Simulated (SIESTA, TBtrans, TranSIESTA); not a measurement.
## Green-function transport: 7 atomic layers of GaAs(001), As-terminated, between Au(100) leads (relaxed at zero bias, lead layers held)

A study of how the conductance of 7 atomic layers of GaAs(001), As-terminated, between Au(100) leads (relaxed at zero bias, lead layers held) changes with the level of theory. The current runs along the third cell vector; the first and last atoms are layers of the leads.

Main program and level: SIESTA 5.4.2, TranSIESTA 5.4.2 and TBtrans 5.4.2; PBE, numerical atomic orbitals (DZP), PseudoDojo norm-conserving files converted to PSML; other levels are named step by step, in the first sound run; inputs show where later runs differ.

Report form: the programs' logs are mostly left out.

## (1) The starting structure

The cell holds 33 atoms: 26 Au, 4 As and 3 Ga. Cell: a = 4.170 Å, b = 4.170 Å, c = 36.652 Å, α = 90.0°, β = 90.0°, γ = 90.0°. Regions: left electrode layer, 8 atoms (8 Au); scattering region, 17 atoms (10 Au, 4 As and 3 Ga); right electrode layer, 8 atoms (8 Au). The structure's axis is c.

## (2) Relaxation with the leads held

The cell was put together by a script, and a conductance hangs on how the channel binds, so the channel relaxes first, in a cell of fixed length. The input lists the atoms that are held; the electrode layers are among them, since they must match the electrode run.

RELAX.fdf

```
SystemLabel RELAX
NumberOfAtoms 33
NumberOfSpecies 3
%block ChemicalSpeciesLabel
  1 79 Au
  2 33 As
  3 31 Ga
%endblock ChemicalSpeciesLabel
LatticeConstant 1.0 Ang
%block LatticeVectors
  4.170000 0.000000 0.000000
  0.000000 4.170000 0.000000
  0.000000 0.000000 36.652226
%endblock LatticeVectors
AtomicCoordinatesFormat Ang
%block AtomicCoordinatesAndAtomicSpecies
  0.000000 0.000000 1.042500 1
  2.085000 2.085000 1.042500 1
  2.085000 0.000000 3.127500 1
  0.000000 2.085000 3.127500 1
  0.000000 0.000000 5.212500 1
  2.085000 2.085000 5.212500 1
  2.085000 0.000000 7.297500 1
  0.000000 2.085000 7.297500 1
  0.000000 0.000000 9.382500 1
  2.085000 2.085000 9.382500 1
  2.085000 0.000000 11.467500 1
  0.000000 2.085000 11.467500 1
  0.000000 0.000000 13.070521 2
  2.085000 0.000000 14.474885 3
  2.085000 2.085000 15.879249 2
  0.000000 2.085000 17.283613 3
  0.000000 0.000000 18.687977 2
  2.085000 0.000000 20.092341 3
  2.085000 2.085000 21.496705 2
  2.085000 0.000000 23.099726 1
  0.000000 2.085000 23.099726 1
  0.000000 0.000000 25.184726 1
  2.085000 2.085000 25.184726 1
  2.085000 0.000000 27.269726 1
  0.000000 2.085000 27.269726 1
  0.000000 0.000000 29.354726 1
  2.085000 2.085000 29.354726 1
  2.085000 0.000000 31.439726 1
  0.000000 2.085000 31.439726 1
  0.000000 0.000000 33.524726 1
  2.085000 2.085000 33.524726 1
  2.085000 0.000000 35.609726 1
  0.000000 2.085000 35.609726 1
%endblock AtomicCoordinatesAndAtomicSpecies
XC.Functional GGA
XC.Authors PBE
PAO.BasisSize DZP
PAO.EnergyShift 0.01 Ry
PAO.SplitNorm 0.15
Mesh.Cutoff 250 Ry
ElectronicTemperature 800 K
Spin non-polarized
MaxSCFIterations 70
SCF.MustConverge true
SCF.DM.Tolerance 0.001
SCF.H.Tolerance 0.01 eV
SCF.Mixer.Method Pulay
SCF.Mixer.Weight 0.05
SCF.Mixer.History 10
WriteMullikenPop 1
%block kgrid.MonkhorstPack
  4 0 0 0.0
  0 4 0 0.0
  0 0 1 0.0
%endblock kgrid.MonkhorstPack
Diag.ParallelOverK true
MD.TypeOfRun Broyden
MD.Steps 16
MD.MaxForceTol 0.08 eV/Ang
MD.MaxDispl 0.15 Ang
Geometry.Must.Converge false
WriteForces true
WriteMDXmol true
%block Geometry.Constraints
  atom [1 -- 8]
  atom [26 -- 33]
%endblock Geometry.Constraints
```

Started as:

```console
OMP_NUM_THREADS=1 mpirun -n 4 siesta RELAX.fdf > relax.out
```

Elapsed: 7.1 min, on 4 MPI ranks of Arm Neoverse V1, shared host; peak memory 1.3 GiB.

The steps of the relaxation:

| step | energy less that of the first step (eV) |
| --- | --- |
| 1 | 0.0000 |
| 2 | -0.0768 |
| 3 | -0.2456 |
| 4 | -0.3040 |
| 5 | -0.3451 |
| 6 | -0.3465 |
| 7 | -0.3505 |

The atoms that moved most (Å):

| atom | dx | dy | dz | length |
| --- | --- | --- | --- | --- |
| Au20 | 0.000 | 0.000 | 0.244 | 0.244 |
| Au11 | 0.000 | 0.000 | -0.230 | 0.230 |
| Au22 | 0.000 | 0.000 | 0.086 | 0.086 |
| Au23 | 0.000 | 0.000 | 0.071 | 0.071 |
| Au10 | 0.000 | 0.000 | -0.069 | 0.069 |
| Ga14 | 0.000 | 0.000 | 0.062 | 0.062 |
| Ga18 | 0.000 | 0.000 | -0.061 | 0.061 |
| Au9 | 0.000 | 0.000 | -0.050 | 0.050 |

The relaxed structure:

```xyz
33
Lattice="4.1700 0.0000 0.0000 0.0000 4.1700 0.0000 0.0000 0.0000 36.6522" Properties=species:S:1:pos:R:3 pbc="T T T"
Au    0.0000    0.0000    1.0425
Au    2.0850    2.0850    1.0425
Au    2.0850    0.0000    3.1275
Au    0.0000    2.0850    3.1275
Au    0.0000    0.0000    5.2125
Au    2.0850    2.0850    5.2125
Au    2.0850    0.0000    7.2975
Au    0.0000    2.0850    7.2975
Au    0.0000    0.0000    9.3323
Au    2.0850    2.0850    9.3139
Au    2.0850    0.0000   11.2373
Au    0.0000    2.0850   11.5132
As    0.0000    0.0000   13.1149
Ga    2.0850    0.0000   14.5368
As    2.0850    2.0850   15.9073
Ga    0.0000    2.0850   17.2836
As    0.0000    0.0000   18.6608
Ga    2.0850    0.0000   20.0312
As    2.0850    2.0850   21.4542
Au    2.0850    0.0000   23.3436
Au    0.0000    2.0850   23.0539
Au    0.0000    0.0000   25.2705
Au    2.0850    2.0850   25.2554
Au    2.0850    0.0000   27.3049
Au    0.0000    2.0850   27.3083
Au    0.0000    0.0000   29.3547
Au    2.0850    2.0850   29.3547
Au    2.0850    0.0000   31.4397
Au    0.0000    2.0850   31.4397
Au    0.0000    0.0000   33.5247
Au    2.0850    2.0850   33.5247
Au    2.0850    0.0000   35.6097
Au    0.0000    2.0850   35.6097
```

This step gave:

| Quantity | Value |
| --- | --- |
| free energy | -122598.9138 eV |
| Fermi energy | -2.083 eV |
| orbitals | 620 |
| largest force component on a free atom | 0.05594 eV/Å |
| geometry steps | 8 |

The path lists 7 of the run's 8 geometries; the energy of the last one is missing from the table. From the first geometry to the last the energy changes by -0.353 eV.

## (3) The electrode

This step: PBE, numerical atomic orbitals (DZP), PseudoDojo norm-conserving files converted to PSML; periodic bulk run (SIESTA 5.4.2).

System of this step: principal layer of the lead. Symmetry: Fm-3m, No. 225, cubic system. The conventional cell has a = 4.170 Å, b = 4.170 Å, c = 4.170 Å, α = 90.00°, β = 90.00°, γ = 90.00°. Nearest to Au lie 12 Au at 2.95 Å.

First the electrode alone: a periodic run of one principal layer, saved for the self-energies. Its Fermi level is the reference for all that follows.

ELEC.fdf

```
SystemLabel ELEC
NumberOfAtoms 8
NumberOfSpecies 3
%block ChemicalSpeciesLabel
  1 79 Au
  2 33 As
  3 31 Ga
%endblock ChemicalSpeciesLabel
LatticeConstant 1.0 Ang
%block LatticeVectors
  4.170000 0.000000 0.000000
  0.000000 4.170000 0.000000
  0.000000 0.000000 8.340000
%endblock LatticeVectors
AtomicCoordinatesFormat Ang
%block AtomicCoordinatesAndAtomicSpecies
  0.000000 0.000000 1.042500 1
  2.085000 2.085000 1.042500 1
  2.085000 0.000000 3.127500 1
  0.000000 2.085000 3.127500 1
  0.000000 0.000000 5.212500 1
  2.085000 2.085000 5.212500 1
  2.085000 0.000000 7.297500 1
  0.000000 2.085000 7.297500 1
%endblock AtomicCoordinatesAndAtomicSpecies
XC.Functional GGA
XC.Authors PBE
PAO.BasisSize DZP
PAO.EnergyShift 0.01 Ry
PAO.SplitNorm 0.15
Mesh.Cutoff 300 Ry
ElectronicTemperature 300 K
Spin non-polarized
MaxSCFIterations 200
SCF.MustConverge true
SCF.DM.Tolerance 0.0001
SCF.H.Tolerance 0.001 eV
SCF.Mixer.Method Pulay
SCF.Mixer.Weight 0.05
SCF.Mixer.History 10
WriteMullikenPop 1
%block kgrid.MonkhorstPack
  6 0 0 0.0
  0 6 0 0.0
  0 0 12 0.0
%endblock kgrid.MonkhorstPack
Diag.ParallelOverK true
TS.HS.Save true
TS.DE.Save true
```

Started as:

```console
OMP_NUM_THREADS=1 mpirun -n 4 siesta ELEC.fdf > dzp.lead.out
```

It took 18 s on 4 MPI ranks; peak memory 0.79 GiB.

Numbers from this step:

```yaml
free_energy: -32251.8585 eV
fermi_energy: -1.556 eV
orbitals: 152
largest_coupling_past_the_next_principal_layer: 0 eV
```

SIESTA lists orbital radii in bohr. The longest on the lead's atoms, 6.13 bohr, is 3.24 Å, so two such orbitals overlap up to 6.49 Å; the nearest atoms of layers two apart are 10.63 Å apart. The projectors of the pseudopotentials let the Hamiltonian reach a little farther than the overlap.

The open system couples each principal layer to its neighbours alone. The stored Hamiltonian has no element past the next layer.

## (4) The junction at zero bias

This step: PBE, numerical atomic orbitals (DZP), PseudoDojo norm-conserving files converted to PSML; open system by non-equilibrium Green functions (TranSIESTA 5.4.2).

System of this step: 7 atomic layers of GaAs(001), As-terminated, between Au(100) leads as built, then relaxed. The cell holds 33 atoms: 26 Au, 4 As and 3 Ga. Its edges and angles: a = 4.170 Å, b = 4.170 Å, c = 36.652 Å, α = 90.0°, β = 90.0°, γ = 90.0°. Regions: left electrode layer, 8 atoms (8 Au); scattering region, 17 atoms (10 Au, 4 As and 3 Ga); right electrode layer, 8 atoms (8 Au). The structure's axis is c.

The scattering region is made self-consistent with the leads attached; the density comes from a contour in the complex plane, and the charge is free to flow in or out.

DEV.fdf

```
SystemLabel DEV
NumberOfAtoms 33
NumberOfSpecies 3
%block ChemicalSpeciesLabel
  1 79 Au
  2 33 As
  3 31 Ga
%endblock ChemicalSpeciesLabel
LatticeConstant 1.0 Ang
%block LatticeVectors
  4.170000 0.000000 0.000000
  0.000000 4.170000 0.000000
  0.000000 0.000000 36.652226
%endblock LatticeVectors
AtomicCoordinatesFormat Ang
%block AtomicCoordinatesAndAtomicSpecies
  0.000000 0.000000 1.042500 1
  2.085000 2.085000 1.042500 1
  2.085000 0.000000 3.127500 1
  0.000000 2.085000 3.127500 1
  0.000000 0.000000 5.212500 1
  2.085000 2.085000 5.212500 1
  2.085000 0.000000 7.297500 1
  0.000000 2.085000 7.297500 1
  -0.000000 -0.000000 9.332277 1
  2.085000 2.085000 9.313864 1
  2.085000 -0.000000 11.237288 1
  -0.000000 2.085000 11.513153 1
  0.000000 0.000000 13.114879 2
  2.085000 0.000000 14.536814 3
  2.085000 2.085000 15.907311 2
  0.000000 2.085000 17.283593 3
  0.000000 0.000000 18.660816 2
  2.085000 0.000000 20.031206 3
  2.085000 2.085000 21.454201 2
  2.085000 0.000000 23.343605 1
  -0.000000 2.085000 23.053852 1
  0.000000 -0.000000 25.270543 1
  2.085000 2.085000 25.255397 1
  2.085000 0.000000 27.304929 1
  0.000000 2.085000 27.308312 1
  0.000000 0.000000 29.354726 1
  2.085000 2.085000 29.354726 1
  2.085000 0.000000 31.439726 1
  0.000000 2.085000 31.439726 1
  0.000000 0.000000 33.524726 1
  2.085000 2.085000 33.524726 1
  2.085000 0.000000 35.609726 1
  0.000000 2.085000 35.609726 1
%endblock AtomicCoordinatesAndAtomicSpecies
XC.Functional GGA
XC.Authors PBE
PAO.BasisSize DZP
PAO.EnergyShift 0.01 Ry
PAO.SplitNorm 0.15
Mesh.Cutoff 300 Ry
ElectronicTemperature 300 K
Spin non-polarized
MaxSCFIterations 200
SCF.MustConverge true
SCF.DM.Tolerance 0.002
SCF.H.Tolerance 0.03 eV
TS.SCF.DM.Tolerance 0.0001
TS.SCF.H.Tolerance 2.205e-04 Ry
SCF.Mixer.Method Pulay
SCF.Mixer.Weight 0.05
SCF.Mixer.History 10
WriteMullikenPop 1
%block kgrid.MonkhorstPack
  6 0 0 0.0
  0 6 0 0.0
  0 0 2 0.0
%endblock kgrid.MonkhorstPack
%block TS.Elecs
  Left
  Right
%endblock TS.Elecs
%block TS.Elec.Left
  HS ELEC.TSHS
  DM-init bulk
  chemical-potential Left
  semi-inf-direction -A3
  electrode-position 1
  bulk true
  Eta 0.0001 eV
  Out-of-core true
  tbt.Out-of-core false
%endblock TS.Elec.Left
%block TS.Elec.Right
  HS ELEC.TSHS
  DM-init bulk
  chemical-potential Right
  semi-inf-direction +A3
  electrode-position end -1
  bulk true
  Eta 0.0001 eV
  Out-of-core true
  tbt.Out-of-core false
%endblock TS.Elec.Right
%block TS.ChemPots
  Left
  Right
%endblock TS.ChemPots
%block TS.ChemPot.Left
  mu V/2
  contour.eq
    begin
      C-Left
      T-Left
    end
%endblock TS.ChemPot.Left
%block TS.Contour.C-Left
  part circle
  from -130.0 eV + V/2 to -10 kT + V/2
  points 40
  method g-legendre
%endblock TS.Contour.C-Left
%block TS.Contour.T-Left
  part tail
  from prev to inf
  points 10
  method g-fermi
%endblock TS.Contour.T-Left
%block TS.ChemPot.Right
  mu -V/2
  contour.eq
    begin
      C-Right
      T-Right
    end
%endblock TS.ChemPot.Right
%block TS.Contour.C-Right
  part circle
  from -130.0 eV - V/2 to -10 kT - V/2
  points 40
  method g-legendre
%endblock TS.Contour.C-Right
%block TS.Contour.T-Right
  part tail
  from prev to inf
  points 10
  method g-fermi
%endblock TS.Contour.T-Right
TS.Elecs.Neglect.Principal true
TS.Contours.Eq.Pole 2.5 eV
%block TS.Contours.nEq
  neq
%endblock TS.Contours.nEq
%block TS.Contour.nEq.neq
  part line
  from -|V|/2 - 5 kT to |V|/2 + 5 kT
  delta 0.02 eV
  method mid-rule
%endblock TS.Contour.nEq.neq
Diag.ParallelOverK true
SaveElectrostaticPotential true
DM.UseSaveDM true
SolutionMethod transiesta
TS.Voltage 0 eV
TS.SCF.dQ.Converge false
TS.Contours.nEq.Eta 0.005 eV
```

Started as:

```console
OMP_NUM_THREADS=1 mpirun -n 4 siesta DEV.fdf > dzp.scf0.out
```

Run time: 8.3 min. Hardware: 4 MPI ranks; peak memory 1.4 GiB.

This step gave:

- orbitals: 620
- excess charge of the open region: 0.0438 e

The open region is not held to a fixed charge; it ends 0.044 electron over neutrality, which can shift levels.

## (5) Transmission at zero bias

This step: PBE, numerical atomic orbitals (DZP), PseudoDojo norm-conserving files converted to PSML; open system by non-equilibrium Green functions (TBtrans 5.4.2).

With the Hamiltonian fixed, the transmission follows on an energy grid along the real axis; no further self-consistency is needed.

TBT.fdf

```
TS.Voltage 0 eV
%block TBT.k
  12 0 0 0.0
  0 12 0 0.0
  0 0 1 0.0
%endblock TBT.k
%block TBT.Contour.line
  from -0.62 eV to 0.62 eV
  delta 0.04 eV
  method mid-rule
%endblock TBT.Contour.line
TBT.T.Bulk true
TBT.DOS.Gf true
TBT.T.Eig 0
TBT.Elecs.Eta 0.0001 eV
%include DEV.fdf
```

Started as:

```console
OMP_NUM_THREADS=1 mpirun -n 4 tbtrans TBT.fdf > dzp.tbt0.out
```

It took 3.8 min on 4 MPI ranks; peak memory 0.22 GiB.

This step gave:

```yaml
transmission_at_the_fermi_level: 0.2630
open_channels_of_the_lead: 1.923
conductance: 0.2684 G₀
conductance_per_area: 1.20e14 S/m²
```

One spin. The transmission by energy, zero at the Fermi level:

energy (eV), transmission and a bar from the least value:
```
   -0.600      0.209 ######
   -0.560      0.198 ####
   -0.480      0.179 
   -0.440      0.177 
   -0.360      0.217 #######
   -0.320      0.209 ######
   -0.240      0.218 ########
   -0.200      0.219 ########
   -0.160      0.226 #########
   -0.080      0.243 ############
   -0.040      0.252 ##############
    0.000      0.263 ################
    0.040      0.301 #######################
    0.080      0.284 ####################
    0.160      0.265 ################
    0.200      0.292 ######################
    0.240      0.291 #####################
    0.320      0.293 ######################
    0.360      0.307 ########################
    0.440      0.337 ##############################
    0.480      0.327 ############################
    0.560      0.326 ############################
    0.600      0.328 ############################
```

At the mean Fermi level; k in fractions of b1, b2. Transmission by k, the first 40 of 74 rows:

| k1 | k2 | weight | t |
| --- | --- | --- | --- |
| -0.4167 | 0 | 0.01389 | 0.9489 |
| -0.3333 | 0 | 0.01389 | 0.8514 |
| -0.25 | 0 | 0.01389 | 0.7508 |
| -0.1667 | 0 | 0.01389 | 0.7903 |
| -0.08333 | 0 | 0.01389 | 0.8425 |
| 0 | 0 | 0.006944 | 0.9846 |
| 0.5 | 0 | 0.006944 | 0.9422 |
| -0.4167 | 0.08333 | 0.01389 | 0.3548 |
| -0.3333 | 0.08333 | 0.01389 | 0.2742 |
| -0.25 | 0.08333 | 0.01389 | 0.2555 |
| -0.1667 | 0.08333 | 0.01389 | 0.1832 |
| -0.08333 | 0.08333 | 0.01389 | 0.8875 |
| 0 | 0.08333 | 0.01389 | 0.8542 |
| 0.08333 | 0.08333 | 0.01389 | 0.8875 |
| 0.1667 | 0.08333 | 0.01389 | 0.1832 |
| 0.25 | 0.08333 | 0.01389 | 0.2555 |
| 0.3333 | 0.08333 | 0.01389 | 0.2742 |
| 0.4167 | 0.08333 | 0.01389 | 0.3548 |
| 0.5 | 0.08333 | 0.01389 | 0.397 |
| -0.4167 | 0.1667 | 0.01389 | 0.1779 |
| -0.3333 | 0.1667 | 0.01389 | 0.173 |
| -0.25 | 0.1667 | 0.01389 | 0.07463 |
| -0.1667 | 0.1667 | 0.01389 | 0.02368 |
| -0.08333 | 0.1667 | 0.01389 | 0.2272 |
| 0 | 0.1667 | 0.01389 | 0.8536 |
| 0.08333 | 0.1667 | 0.01389 | 0.2272 |
| 0.1667 | 0.1667 | 0.01389 | 0.02368 |
| 0.25 | 0.1667 | 0.01389 | 0.07463 |
| 0.3333 | 0.1667 | 0.01389 | 0.173 |
| 0.4167 | 0.1667 | 0.01389 | 0.1779 |
| 0.5 | 0.1667 | 0.01389 | 0.1122 |
| -0.4167 | 0.25 | 0.01389 | 0.01378 |
| -0.3333 | 0.25 | 0.01389 | 0.01507 |
| -0.25 | 0.25 | 0.01389 | 0.007726 |
| -0.1667 | 0.25 | 0.01389 | 0.08027 |
| -0.08333 | 0.25 | 0.01389 | 0.2231 |
| 0 | 0.25 | 0.01389 | 0.69 |
| 0.08333 | 0.25 | 0.01389 | 0.2231 |
| 0.1667 | 0.25 | 0.01389 | 0.08027 |
| 0.25 | 0.25 | 0.01389 | 0.007726 |

Mulliken DOS an atom, one spin over height of the atomic layer and energy from the Fermi level.

Values in states/eV, 22 rows by 12 columns, each cell a mean:
```
0.132 0.115 0.122 0.102 0.080 0.056 0.079 0.099 0.121 0.113 0.125 0.144
0.129 0.115 0.128 0.100 0.079 0.056 0.078 0.097 0.127 0.114 0.123 0.141
0.135 0.132 0.170 0.103 0.082 0.058 0.084 0.108 0.202 0.137 0.126 0.144
0.172 0.188 0.296 0.122 0.090 0.066 0.089 0.118 0.296 0.174 0.146 0.179
0.156 0.174 0.280 0.120 0.088 0.066 0.087 0.117 0.273 0.167 0.143 0.173
0.142 0.169 0.275 0.121 0.087 0.067 0.087 0.122 0.279 0.183 0.159 0.167
0.128 0.140 0.187 0.103 0.084 0.060 0.083 0.103 0.185 0.154 0.149 0.151
0.134 0.172 0.280 0.121 0.092 0.067 0.095 0.129 0.318 0.187 0.131 0.137
0.124 0.130 0.162 0.090 0.079 0.053 0.079 0.090 0.165 0.132 0.120 0.134
0.130 0.144 0.195 0.096 0.087 0.056 0.086 0.094 0.187 0.143 0.123 0.139
0.168 0.174 0.258 0.107 0.095 0.060 0.097 0.109 0.267 0.183 0.144 0.175
0.152 0.150 0.194 0.087 0.078 0.051 0.079 0.088 0.195 0.149 0.132 0.162
0.147 0.155 0.200 0.083 0.076 0.050 0.076 0.083 0.196 0.148 0.131 0.157
0.145 0.161 0.210 0.082 0.076 0.050 0.076 0.082 0.209 0.151 0.132 0.143
0.146 0.169 0.220 0.083 0.080 0.052 0.080 0.083 0.220 0.156 0.140 0.137
0.147 0.178 0.230 0.085 0.084 0.053 0.083 0.085 0.227 0.167 0.151 0.144
0.144 0.170 0.237 0.086 0.082 0.052 0.081 0.086 0.230 0.188 0.148 0.175
0.146 0.177 0.262 0.099 0.083 0.059 0.086 0.103 0.277 0.208 0.183 0.152
0.135 0.146 0.189 0.080 0.077 0.052 0.079 0.083 0.203 0.155 0.141 0.138
0.133 0.142 0.176 0.076 0.079 0.051 0.080 0.078 0.183 0.146 0.131 0.134
0.134 0.146 0.177 0.075 0.082 0.052 0.083 0.076 0.181 0.147 0.127 0.132
0.137 0.150 0.181 0.075 0.083 0.052 0.084 0.076 0.183 0.150 0.126 0.131
```
Columns: height of the atomic layer (Å) from 9.32 to 27.3 (not evenly spaced); rows upwards: energy from the Fermi level (eV) from -0.6 to 0.6.

One spin. Open channels of the lead against energy, zero at the Fermi level:

| energy (eV) | open channels of the lead |
| --- | --- |
| -0.600 | 1.70 |
| -0.560 | 1.70 |
| -0.520 | 1.76 |
| -0.480 | 1.76 |
| -0.440 | 1.78 |
| -0.400 | 1.78 |
| -0.360 | 1.78 |
| -0.320 | 1.76 |
| -0.280 | 1.81 |
| -0.240 | 1.81 |
| -0.200 | 1.81 |
| -0.160 | 1.81 |
| -0.120 | 1.87 |
| -0.080 | 1.92 |
| -0.040 | 1.92 |
| 0.000 | 1.92 |
| 0.040 | 1.92 |
| 0.080 | 1.87 |
| 0.120 | 1.87 |
| 0.160 | 1.92 |
| 0.200 | 1.92 |
| 0.240 | 1.92 |
| 0.280 | 1.92 |
| 0.320 | 1.98 |
| 0.360 | 1.98 |
| 0.400 | 1.98 |
| 0.440 | 1.98 |
| 0.480 | 1.92 |
| 0.520 | 1.92 |
| 0.560 | 1.98 |
| 0.600 | 1.98 |

One spin; device region. Table of density of states, device by energy, zero at the Fermi level; read off at these points:

| energy (eV) | density of states, device (states/eV) |
| --- | --- |
| -0.600 | 2.13 |
| -0.560 | 2.11 |
| -0.520 | 2.09 |
| -0.480 | 2.09 |
| -0.440 | 2.13 |
| -0.400 | 2.28 |
| -0.360 | 2.86 |
| -0.320 | 2.53 |
| -0.280 | 2.46 |
| -0.240 | 2.40 |
| -0.200 | 2.32 |
| -0.160 | 2.25 |
| -0.120 | 2.25 |
| -0.080 | 2.24 |
| -0.040 | 2.23 |
| 0.000 | 2.31 |
| 0.040 | 2.88 |
| 0.080 | 2.15 |
| 0.120 | 1.98 |
| 0.160 | 2.01 |
| 0.200 | 2.86 |
| 0.240 | 2.15 |
| 0.280 | 2.41 |
| 0.320 | 2.80 |
| 0.360 | 2.57 |
| 0.400 | 2.87 |
| 0.440 | 2.73 |
| 0.480 | 2.07 |
| 0.520 | 1.91 |
| 0.560 | 1.91 |
| 0.600 | 1.91 |

The conductance is 0.268 G0. By hand: With G0 = 2e²/h = 77.48 µS, G = 0.268 × 77.48 µS = 20.8 µS, a resistance of 48.1 kΩ a cell. Per area that is a resistance of 0.00836 Ω µm², or 7.19 fΩ m² once the contact resistance of the lead's 1.916 channels (thermal mean) is taken off.

## (6) Self-consistent junction, 0 V, case periodic cell

This step: PBE, numerical atomic orbitals (DZP), PseudoDojo norm-conserving files converted to PSML; periodic run of the junction (SIESTA 5.4.2).

Changed here: periodic cell. A periodic run needs no contour and no self-energies in its cycle; at zero bias it agrees with the open one where the leads screen well.

Edit DEV.fdf of step 4 so:

```diff
@@ -60,6 +60,4 @@
 SCF.MustConverge true
-SCF.DM.Tolerance 0.002
-SCF.H.Tolerance 0.03 eV
-TS.SCF.DM.Tolerance 0.0001
-TS.SCF.H.Tolerance 2.205e-04 Ry
+SCF.DM.Tolerance 0.0001
+SCF.H.Tolerance 0.001 eV
 SCF.Mixer.Method Pulay
@@ -157,5 +155,3 @@
 DM.UseSaveDM true
-SolutionMethod transiesta
-TS.Voltage 0 eV
-TS.SCF.dQ.Converge false
-TS.Contours.nEq.Eta 0.005 eV
+SolutionMethod diagon
+TS.HS.Save true
```

Started as:

```console
OMP_NUM_THREADS=1 mpirun -n 4 siesta DEV.fdf > periodic.scf0.out
```

It took 6.3 min on 4 MPI ranks; peak memory 1.4 GiB.

Counted from each run's Fermi level, the end layer's on-site energies lie 0.021 eV from those of the bulk electrode, a small step on average.

(Part 1 of 2 ends here.)

[Logs are printed without paths, hosts, clocks, repeated set-up lines and the standing remarks that a program may print on its own settings, such as how far it seeks lower states.]

[Hosts, paths, dates, database ids (printed as entryN), source tags and the programs' standing remarks are cut or masked in the printed files.]
